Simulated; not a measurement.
# Rh wire along [100], 7 atoms a period: bands by functional and under strain

Aim: is the Rh wire along [100], 7 atoms a period a metal or a semiconductor?

Main program and level: unnamed code; DFT PBE, plane waves, PAW; relaxation of a wire's period, in the first sound run; inputs show where later runs differ.

### Step 1. Starting point

The cell holds 7 atoms: 7 Rh. Its edges and angles: a = 10.630 Å, b = 10.630 Å, c = 3.830 Å, α = 90.0°, β = 90.0°, γ = 90.0°. Vacuum lies along a and b. The structure's axis is c.

### Step 2. The relaxed wire

Band widths follow the bond lengths, so the wire is relaxed first. The atoms and the third cell vector are free; the box across stays fixed as vacuum. Moments are seeded so that a magnetic state can form if it lies lower. A Fermi-Dirac smearing is set since the result may be a metal. The pressure printed is a third of the stress's trace over the whole box, vacuum included; only the stress along the axis is relaxed.

File input.yaml:

```yaml
crystal:
  lattice:
    - [10.63, 0.0, 0.0]
    - [0.0, 10.63, 0.0]
    - [0.0, 0.0, 3.83]
  atoms:
    - { symbol: Rh, position: [0.319849483, 0.680150517, 0.0], spin: 0.8 }
    - { symbol: Rh, position: [0.5, 0.5, 0.0], spin: 0.8 }
    - { symbol: Rh, position: [0.680150517, 0.680150517, 0.0], spin: 0.8 }
    - { symbol: Rh, position: [0.319849483, 0.5, 0.5], spin: 0.8 }
    - { symbol: Rh, position: [0.5, 0.319849483, 0.5], spin: 0.8 }
    - { symbol: Rh, position: [0.5, 0.680150517, 0.5], spin: 0.8 }
    - { symbol: Rh, position: [0.680150517, 0.5, 0.5], spin: 0.8 }
magnetization:
  spin_polarized: true
kpoints:
  mp_grid: { grid: [1, 1, 21] }
scf:
  occupations: { method: fermi_dirac, width: 0.05 }
hamiltonian:
  xc: pbe
relax:
  cell: { fix: [a, b, alpha, beta, gamma] }
  max_steps: 60
```

Launch:

```bash
dft run input.yaml --threads 8 --pin off --max-ram 16384MiB --backend cpu --events-out ev --progress --plain --runs-dir out
```

Numbers of over 12 decimals in the logs are rounded to 6 here.

Log:

```text
Engine: dft, x86_64-unknown-linux-gnu
Pseudopotentials: kind: paw
Pseudopotential: Rh, paw, valence charge 17, recommended cutoff 420 eV (normal), Rh.paw
Functional definition: PBE
  parameter kappa = 0.804
  parameter beta = 0.066725
  exchange = pbe_x(kappa = kappa, mu = beta*pi^2/3)
  correlation = pbe_c(beta = beta)
Crystal: 7 atoms, lattice volume = 432.778 Å³
Basis set: ecut = 420 eV, 8457 PW (Γ), exchange–correlation on 144×144×54 points (8 copies of the dense FFT grid, shifted against one another)
Bands: 75, of which v1, the nominal top of the filled ones, is band 60 counted from 1 (59 counted from 0)
Symmetry: 4 space group operations
Space group: Pmm2 (ITA 25), of the structure as read, at distance tolerance 7.6e-5 Å
Magnetic group: BNS 25.57 (UNI 155), of the structure as read, at distance tolerance 7.6e-5 Å
k-points: 11 of 21
Non-local potential: Rh, projectors of the file, l = 0: 3, l = 1: 2, l = 2: 2, l = 3: 1
PAW form: soft (Blöchl's): semilocal exchange-correlation on the pseudo side does not see the compensation charge
PAW one-centre angular grid: Rh, 590 points (default); XC on 64 Gauss nodes
Initial density: superposition of atomic densities (neutral atoms: chi_scale 0, normalization atom)
Starting moments: Σ|m| = 5.6 μB on 7 of 7 sites
Initial wavefunctions: pseudopotential atomic-orbital guess
Functional: x = pbe(κ = 0.804, μ = 0.219515), c = pbe(β = 0.066725)
SCF iter   1: F=—  HF=-44811.212761 eV  |F-HF|=—  |Δ(HF+E_count)|=         —  Δρ=2.18e-2 (↑1.61e-2 ↓2.18e-2)  dr2=1.17e1  dr2_m=1.77e-1  M=5.641 μB ∫|m|=5.650 μB  β_m=0.30  ethr=3.10e-3  ⟨swp⟩=6.7  Hψ=6092  notcnv=0  defer=15
Mixer restart at iter 1: flushing history
preconditioner: auto → LDOS  [metal: Δε(μ)=0.018 eV  Ē_g=4.710 eV  σ=0.050 eV  W_gap=0.09  n_scr=86 (ndim 8)  ℏωp=14.2 eV  f_vac=0.594  D(μ)=23.17/eV (n_scr^D=226)]
spin=Collinear: LDOS preconditioning applied to the charge; magnetization (m = ρ↑ − ρ↓) channel mixes plain (no charge-response kernel on spin).
SCF iter   2: F=—  HF=-44808.130852 eV  |F-HF|=—  |Δ(HF+E_count)|=    3.08e0  Δρ=1.25e-2 (↑8.20e-3 ↓1.25e-2)  dr2=2.43e0  dr2_m=1.31e-1  M=5.896 μB ∫|m|=5.919 μB  β_m=0.40  ethr=3.10e-3  ⟨swp⟩=2.3  Hψ=2895  notcnv=0  defer=60
SCF iter   3: F=—  HF=-44807.655699 eV  |F-HF|=—  |Δ(HF+E_count)|=   4.75e-1  Δρ=5.90e-3 (↑5.75e-3 ↓5.90e-3)  dr2=2.69e-1  dr2_m=7.55e-2  M=6.293 μB ∫|m|=6.359 μB  β_m=0.59  ethr=2.05e-3  ⟨swp⟩=2.1  Hψ=2828  notcnv=0  defer=54
SCF iter   4: F=—  HF=-44808.114628 eV  |F-HF|=—  |Δ(HF+E_count)|=         —  Δρ=1.37e-2 (↑1.37e-2 ↓1.35e-2)  dr2=5.52e-2  dr2_m=6.92e-1  M=9.264 μB ∫|m|=9.390 μB  β_m=1.00  ethr=2.26e-4  ⟨swp⟩=2.3  Hψ=2696  notcnv=0  defer=56  κ⁻¹=6.6e-3(r=2)
SCF iter   5: F=—  HF=-44807.967060 eV  |F-HF|=—  |Δ(HF+E_count)|=   1.48e-1  Δρ=1.83e-3 (↑1.60e-3 ↓1.83e-3)  dr2=1.09e-2  dr2_m=9.00e-3  M=9.558 μB ∫|m|=9.784 μB  β_m=0.59  ethr=4.20e-5  ⟨swp⟩=2.0  Hψ=3171  notcnv=0  defer=56
SCF iter   6: F=—  HF=-44807.968954 eV  |F-HF|=—  |Δ(HF+E_count)|=   1.89e-3  Δρ=1.08e-3 (↑1.08e-3 ↓9.85e-4)  dr2=7.66e-4  dr2_m=3.81e-3  M=9.635 μB ∫|m|=9.883 μB  β_m=0.80  ethr=9.15e-6  ⟨swp⟩=2.0  Hψ=2717  notcnv=0  defer=56
SCF iter   7: F=—  HF=-44807.970886 eV  |F-HF|=—  |Δ(HF+E_count)|=   1.93e-3  Δρ=4.64e-4 (↑4.24e-4 ↓4.64e-4)  dr2=3.57e-4  dr2_m=6.28e-4  M=9.699 μB ∫|m|=9.966 μB  β_m=0.90  ethr=6.44e-7  ⟨swp⟩=2.6  Hψ=3703  notcnv=0  defer=56
SCF iter   8: F=—  HF=-44807.971226 eV  |F-HF|=—  |Δ(HF+E_count)|=   3.40e-4  Δρ=1.26e-4 (↑1.09e-4 ↓1.26e-4)  dr2=1.75e-4  dr2_m=1.57e-5  M=9.741 μB ∫|m|=10.019 μB  β_m=0.81  ethr=3.00e-7  ⟨swp⟩=2.5  Hψ=3194  notcnv=0  defer=56
SCF iter   9: F=—  HF=-44807.971185 eV  |F-HF|=—  |Δ(HF+E_count)|=   4.09e-5  Δρ=4.17e-5 (↑4.17e-5 ↓4.17e-5)  dr2=2.15e-5  dr2_m=3.38e-6  M=9.745 μB ∫|m|=10.023 μB  β_m=0.79  ethr=1.47e-7  ⟨swp⟩=2.7  Hψ=2965  notcnv=0  defer=56
SCF iter  10: F=—  HF=-44807.971165 eV  |F-HF|=—  |Δ(HF+E_count)|=   2.06e-5  Δρ=1.69e-5 (↑1.31e-5 ↓1.69e-5)  dr2=2.47e-6  dr2_m=4.44e-7  M=9.745 μB ∫|m|=10.023 μB  β_m=0.74  ethr=1.81e-8  ⟨swp⟩=2.0  Hψ=2656  notcnv=0  defer=56
SCF iter  11: F=—  HF=-44807.971164 eV  |F-HF|=—  |Δ(HF+E_count)|=   1.22e-7  Δρ=5.67e-6 (↑4.12e-6 ↓5.67e-6)  dr2=1.16e-7  dr2_m=6.35e-8  M=9.746 μB ∫|m|=10.023 μB  β_m=0.81  ethr=2.07e-9  ⟨swp⟩=2.0  Hψ=2463  notcnv=0  defer=56
SCF iter  12: F=—  HF=-44807.971165 eV  |F-HF|=—  |Δ(HF+E_count)|=   9.75e-8  Δρ=2.28e-6 (↑1.56e-6 ↓2.28e-6)  dr2=1.80e-8  dr2_m=9.45e-9  M=9.746 μB ∫|m|=10.023 μB  β_m=0.85  ethr=9.74e-11  ⟨swp⟩=2.3  Hψ=3178  notcnv=0  defer=56
SCF iter  13: F=-44807.971165 eV  HF=-44807.971165 eV  |F-HF|=5.36e-9  |Δ(HF+E_count)|=   7.57e-9  Δρ=1.04e-6 (↑4.93e-7 ↓1.04e-6)  dr2=7.67e-9  dr2_m=1.19e-9  M=9.746 μB ∫|m|=10.023 μB  ethr=1.51e-11  ⟨swp⟩=1.7  Hψ=5685  notcnv=0
SCF 1 converged in 13 iterations: F = -44807.971165 eV  dr2 = 7.67e-9
  greatest PAW one-centre occupation: 1.000 electrons in one spin orbital (limit 2), on the Rh atom at site 1 (counted from 0), in its partial waves of l = 0
relax step   1: F+E_penalty+E_count = -44807.97116456 eV  Δ(F+E_penalty+E_count) = +0.000e0 eV  max|allowed force component| = 1.760e0 eV/Å  Δτ_max = 0.0000 Å  P = -3.403 GPa  Ω = 432.778 Å³  fix = [a, b, alpha, beta, gamma]  reactions: a -2.690, b -2.850 GPa  (13 SCF iters, dr2 threshold 1.00e-7 eV, accepted)
Crystal: 7 atoms, lattice volume = 418.494 Å³
Basis set: ecut = 420 eV, 8193 PW (Γ), exchange–correlation on 144×144×54 points (8 copies of the dense FFT grid, shifted against one another)
Initial density: handed on by an earlier stage of this run
Starting moments: Σ|m| = 5.6 μB on 7 of 7 sites; this step starts from the density that it was given
Initial wavefunctions: those handed on with the density
iter 1 solved again at ethr=2.64e-4 eV; its pass at ethr=3.10e-3 eV (dr2=3.14e-1 eV) is discarded
SCF iter   1: F=—  HF=-44808.478947 eV  |F-HF|=—  |Δ(HF+E_count)|=         —  Δρ=1.07e-2 (↑9.80e-3 ↓1.07e-2)  dr2=3.18e-1  dr2_m=2.90e-1  M=8.399 μB ∫|m|=8.630 μB  β_m=0.30  ethr=2.64e-4  ⟨swp⟩=2.5  Hψ=8055  notcnv=0
preconditioner: auto → LDOS  [metal: Δε(μ)=0.039 eV  Ē_g=4.897 eV  σ=0.050 eV  W_gap=0.19  n_scr=86 (ndim 8)  ℏωp=14.4 eV  f_vac=0.628  D(μ)=12.82/eV (n_scr^D=86)]
spin=Collinear: LDOS preconditioning applied to the charge; magnetization (m = ρ↑ − ρ↓) channel mixes plain (no charge-response kernel on spin).
SCF iter   2: F=—  HF=-44808.461693 eV  |F-HF|=—  |Δ(HF+E_count)|=   1.73e-2  Δρ=7.58e-3 (↑6.61e-3 ↓7.58e-3)  dr2=1.31e-1  dr2_m=1.45e-1  M=8.391 μB ∫|m|=8.616 μB  β_m=0.60  ethr=2.64e-4  ⟨swp⟩=2.5  Hψ=1933  notcnv=0
[...]
relax step  12: F+E_penalty+E_count = -44811.41658324 eV  Δ(F+E_penalty+E_count) = -1.305e-3 eV  max|allowed force component| = 5.179e-2 eV/Å  Δτ_max = 0.0100 Å  P = +0.096 GPa  Ω = 291.856 Å³  energy of the carried Pulay correction = +2.163e-2 eV  fix = [a, b, alpha, beta, gamma]  reactions: a +0.001, b +0.069 GPa  (9 SCF iters, dr2 threshold 7.00e-7 eV, accepted)
relax step  13: F+E_penalty+E_count = -44811.41699450 eV  Δ(F+E_penalty+E_count) = -4.113e-4 eV  max|allowed force component| = 4.972e-3 eV/Å  Δτ_max = 0.0027 Å  P = -0.027 GPa  Ω = 292.212 Å³  energy of the carried Pulay correction = +2.156e-2 eV  fix = [a, b, alpha, beta, gamma]  reactions: a -0.086, b -0.002 GPa  (8 SCF iters, dr2 threshold 1.68e-7 eV, accepted)
Basis set: ecut = 420 eV, 5749 PW (Γ), exchange–correlation on 144×144×36 points (8 copies of the dense FFT grid, shifted against one another)
Initial wavefunctions: pseudopotential atomic-orbital guess (no wavefunctions were taken with the density)
iter 1 solved again at ethr=1.61e-6 eV; its pass at ethr=3.10e-3 eV (dr2=1.92e-3 eV) is discarded
SCF iter   1: F=—  HF=-44811.404080 eV  |F-HF|=—  |Δ(HF+E_count)|=         —  Δρ=2.25e-4 (↑2.25e-4 ↓2.18e-4)  dr2=1.55e-4  dr2_m=9.85e-7  M=2.757 μB ∫|m|=2.851 μB  β_m=0.65  ethr=1.61e-6  ⟨swp⟩=4.4  Hψ=11805  notcnv=0
preconditioner: auto → LDOS  [metal: Δε(μ)=0.009 eV  Ē_g=5.536 eV  σ=0.050 eV  W_gap=0.05  n_scr=20 (ndim 8)  ℏωp=17.2 eV  f_vac=0.543  D(μ)=14.43/eV (n_scr^D=130)]
spin=Collinear: LDOS preconditioning applied to the charge; magnetization (m = ρ↑ − ρ↓) channel mixes plain (no charge-response kernel on spin).
SCF iter   2: F=—  HF=-44811.404684 eV  |F-HF|=—  |Δ(HF+E_count)|=   6.04e-4  Δρ=6.83e-5 (↑6.83e-5 ↓6.48e-5)  dr2=1.36e-5  dr2_m=2.91e-7  M=2.757 μB ∫|m|=2.852 μB  β_m=0.49  ethr=1.30e-7  ⟨swp⟩=2.9  Hψ=3200  notcnv=0
SCF iter   3: F=—  HF=-44811.404697 eV  |F-HF|=—  |Δ(HF+E_count)|=   1.26e-5  Δρ=3.49e-5 (↑3.49e-5 ↓3.33e-5)  dr2=2.43e-6  dr2_m=2.09e-7  M=2.758 μB ∫|m|=2.853 μB  β_m=0.57  ethr=1.15e-8  ⟨swp⟩=2.0  Hψ=2329  notcnv=0
SCF iter   4: F=—  HF=-44811.404702 eV  |F-HF|=—  |Δ(HF+E_count)|=   5.39e-6  Δρ=1.22e-5 (↑1.06e-5 ↓1.22e-5)  dr2=7.59e-7  dr2_m=1.46e-7  M=2.759 μB ∫|m|=2.853 μB  β_m=0.60  ethr=2.04e-9  ⟨swp⟩=2.7  Hψ=3330  notcnv=0
SCF iter   5: F=—  HF=-44811.404702 eV  |F-HF|=—  |Δ(HF+E_count)|=   2.76e-7  Δρ=6.63e-6 (↑5.81e-6 ↓6.63e-6)  dr2=4.90e-8  dr2_m=8.02e-8  M=2.759 μB ∫|m|=2.854 μB  β_m=0.79  ethr=6.38e-10  ⟨swp⟩=2.0  Hψ=2354  notcnv=0
SCF iter   6: F=—  HF=-44811.404702 eV  |F-HF|=—  |Δ(HF+E_count)|=   5.52e-8  Δρ=3.22e-6 (↑3.22e-6 ↓3.11e-6)  dr2=1.97e-8  dr2_m=2.14e-8  M=2.760 μB ∫|m|=2.854 μB  β_m=0.89  ethr=4.12e-11  ⟨swp⟩=3.3  Hψ=3688  notcnv=0
SCF iter   7: F=—  HF=-44811.404702 eV  |F-HF|=—  |Δ(HF+E_count)|=   7.38e-9  Δρ=1.59e-6 (↑1.51e-6 ↓1.59e-6)  dr2=2.68e-8  dr2_m=3.22e-9  M=2.760 μB ∫|m|=2.855 μB  β_m=0.79  ethr=1.66e-11  ⟨swp⟩=2.7  Hψ=3153  notcnv=0
SCF iter   8: F=—  HF=-44811.404702 eV  |F-HF|=—  |Δ(HF+E_count)|=   5.18e-9  Δρ=7.48e-7 (↑7.48e-7 ↓6.66e-7)  dr2=3.38e-9  dr2_m=6.92e-10  M=2.760 μB ∫|m|=2.855 μB  β_m=0.75  ethr=1.66e-11  ⟨swp⟩=2.1  Hψ=2809  notcnv=0
SCF iter   9: F=—  HF=-44811.404702 eV  |F-HF|=—  |Δ(HF+E_count)|=   3.79e-8  Δρ=3.37e-7 (↑3.27e-7 ↓3.37e-7)  dr2=2.60e-10  dr2_m=2.50e-10  M=2.760 μB ∫|m|=2.855 μB  β_m=0.87  ethr=2.84e-12  ⟨swp⟩=3.1  Hψ=2920  notcnv=0
SCF iter  10: F=—  HF=-44811.404702 eV  |F-HF|=—  |Δ(HF+E_count)|=  3.57e-10  Δρ=1.64e-7 (↑1.64e-7 ↓1.39e-7)  dr2=1.58e-10  dr2_m=3.45e-11  M=2.760 μB ∫|m|=2.855 μB  β_m=0.82  ethr=1.00e-12  ⟨swp⟩=2.0  Hψ=2305  notcnv=0
SCF iter  11: F=-44811.404702 eV  HF=-44811.404702 eV  |F-HF|=0.00e0  |Δ(HF+E_count)|=  1.46e-11  Δρ=6.92e-8 (↑6.92e-8 ↓4.96e-8)  dr2=4.27e-11  dr2_m=3.73e-12  M=2.760 μB ∫|m|=2.855 μB  ethr=1.00e-12  ⟨swp⟩=4.0  Hψ=6203  notcnv=0
SCF 14 converged in 11 iterations: F = -44811.404702 eV  dr2 = 4.27e-11
relax step  14: F+E_penalty+E_count = -44811.40470244 eV  Δ(F+E_penalty+E_count) = +1.229e-2 eV  max|allowed force component| = 4.084e-3 eV/Å  Δτ_max = 0.0000 Å  P = -0.027 GPa  Ω = 292.212 Å³  fix = [a, b, alpha, beta, gamma]  reactions: a -0.086, b -0.000 GPa  stress off target by 5.50e-3 GPa on what of the cell is left free  SCF on the basis re-selected at this cell (its energy is not comparable with the rows above)  (11 SCF iters)
basis re-selected at this cell: Δ(F+E_penalty+E_count) = +1.229e-2 eV, ΔP = -0.000 GPa vs the last step (what re-selecting the basis moved, of the pressure what is left beyond the Pulay correction that the steps carried, after the strain that the cell walked since its last selection, with what the two solves' SCF thresholds leave and, on support functions, any second-order correction that the steps lacked; it is no measure of the basis error at this ecutwfc). The dense FFT grid was sized anew with the basis: this SCF ran on 72×72×18 points, the steps before it on 72×72×27, so part of this shift can come from that change (see relax.cell in the input reference). [rest of the remark cut]
SCF converged after 11 iterations
Magnetization: 2.7603 μB (60.8801 up, 58.1199 down)
Absolute magnetization: 2.8541 μB (∫|ρ↑−ρ↓|, with the PAW one-centre terms)
Spin contamination: 0.0230 ħ² per cell (⟨S²⟩ above its minimum at these occupations)
Per-site moments (μB) at R_I (Å): [(0.299431, 1.066734), (0.338723, 1.066734), (0.299431, 1.066734), (0.362017, 1.066734), (0.463607, 1.066734), (0.420861, 1.066734), (0.362017, 1.066734)]
Free energy (F): -44811.404702 eV
Harris-Foulkes:  -44811.404702 eV  (|F-HF|=0.00e0)
Internal energy: -44811.284576 eV  (E = F + TS)
E sigma→0 (E₀):  -44811.344639 eV
Entropy (-TS):   -0.120126 eV (-17.161 meV/atom)
Fermi energy:    4.268421 eV
--- Per-component energies (eV) ---
  E_band       = -2691.868518
  E_kinetic    = 4009.272233
  E_local      = -54560.438420  (includes V_loc(G=0)·N_el)
  E_nonlocal   = 2500.511642
  E_hartree    = 24601.202106
  E_xc         = -1542.310882
  E_vxc        = -1934.440713  (∫ρ·V_xc dr)
  E_paw        = -25115.784244  (= ΣΔE_a)
  E_vpaw       = -1909.183472  (= ΣTr[D̂ρ^β])
  E_aug_tail   = 0.006079  (compensation charges beyond the density's cutoff)
  E_ewald      = 5296.256910
  E_smearing   = -0.120126  (= −TS)
  E_closure    = -0.000000  (closes the sum)
  Σ components = -44811.404702   (vs F -44811.404702, Δ=0.00e0)
--- Forces (eV/Å), atoms counted from 1 ---
  atom   1  Rh    -0.00168746    -0.00033208     0.00000000
  atom   2  Rh     0.00000000    -0.00408353     0.00000000
  atom   3  Rh     0.00168746    -0.00033208    -0.00000000
  atom   4  Rh     0.00105091    -0.00098206    -0.00000000
  atom   5  Rh     0.00000000     0.00268844     0.00000000
  atom   6  Rh    -0.00000000     0.00402787    -0.00000000
  atom   7  Rh    -0.00105091    -0.00098206     0.00000000
  max |Σ_I F_I| component: 4.50e-6 eV/Å
--- Stress (GPa, compression-positive) ---
       -0.085654       0.000000       0.000000
        0.000000      -0.000268       0.000000
        0.000000       0.000000       0.005499
  P = ⅓ Tr σ = -0.0268 GPa (-0.268 kbar)
--- Relaxed structure (13 steps of the walk, 13 accepted, 1 SCFs on fresh bases) ---
  F+E_penalty+E_count = -44811.40470244 eV   max|allowed force component| = 4.084e-3 eV/Å   (the final SCF, on the basis selected at the relaxed cell)
  cell:  # Å, volume = 292.2124 Å³
    - [10.63, 0.0, 0.0]
    - [0.0, 10.63, 0.0]
    - [0.0, 0.0, 2.586022]
  atoms:
    - { symbol: Rh, position: [0.299547, 0.672957, 0.0] }
    - { symbol: Rh, position: [0.500000, 0.533322, 0.0] }
    - { symbol: Rh, position: [0.700453, 0.672957, 0.0] }
    - { symbol: Rh, position: [0.296102, 0.455788, 0.5] }
    - { symbol: Rh, position: [0.500000, 0.316456, 0.5] }
    - { symbol: Rh, position: [0.500000, 0.753033, 0.5] }
    - { symbol: Rh, position: [0.703898, 0.455788, 0.5] }
```

Elapsed: 49 s, on 8 threads of AMD EPYC 9R45, shared host; peak memory 1.7 GiB; 6.2 min of CPU time.

Relaxation path:

```csv
step,energy less that of the first step (eV),largest force component (eV/Å),pressure (GPa),volume (Å³)
1,0.0000,1.7599,-3.40,432.78
2,-0.5258,0.9809,1.07,418.49
3,-0.7267,0.2476,-0.18,405.37
4,-0.8285,0.2109,-0.12,386.81
5,-0.9745,0.3192,-0.06,365.65
6,-1.4860,0.9207,-0.62,344.72
7,-2.4517,0.7273,-0.96,323.55
8,-3.1748,0.5748,-0.16,301.92
9,-3.3441,0.2941,0.30,288.17
10,-3.4226,0.5280,0.60,293.39
11,-3.4441,0.1066,-0.30,292.55
12,-3.4454,0.0518,0.10,291.86
13,-3.4458,0.0050,-0.03,292.21
14*,-3.4335,0.0041,-0.03,292.21
```

Relaxation steps marked * repeat the geometry before them on a plane-wave basis chosen anew for their cell, so energy and pressure can jump there.

Forces are held to the 4 operations that the run works with; a distortion that breaks them can't arise in this run.

```csv
cell as run,before,after,change
c (Å),3.830,2.586,-32.5 %
```

The atoms that moved most (Å, along periodic axes as changes of fractional coordinates times the final cell, across vacuum about the mean position):

```csv
atom,dx,dy,dz,length
Rh6,0.000,0.775,0.000,0.775
Rh7,0.252,-0.470,0.000,0.533
Rh4,-0.252,-0.470,0.000,0.533
Rh2,0.000,0.354,0.000,0.354
Rh1,-0.216,-0.076,0.000,0.229
Rh3,0.216,-0.076,0.000,0.229
Rh5,0.000,-0.036,0.000,0.036
```

Numbers from this step:

- energy at zero smearing: -44811.3446 eV
- total moment: 2.760 μB
- absolute moment: 2.854 μB
- cell length along the wire: 2.586 Å

Site moment by atom:

```csv
atom,site moment (μB)
Rh1,0.299
Rh2,0.339
Rh3,0.299
Rh4,0.362
Rh5,0.464
Rh6,0.421
Rh7,0.362
```

The cell's length comes to 2.586 Å with an absolute moment of 2.85 μB a cell. That is -32 % against the start, more than a small adjustment. 9 contacts a cell pass between under 1.1 and over 1.27 times the sum of covalent radii, so the wire has rearranged from the shape that names it.

[end of part 1 of 4]

[Logs are printed without paths, hosts, clocks, repeated set-up lines and the standing remarks that a program may print on its own settings, such as how far it seeks lower states.]

[Hosts, paths, dates, database ids (printed as entryN), source tags and the programs' standing remarks are cut or masked in the printed files.]
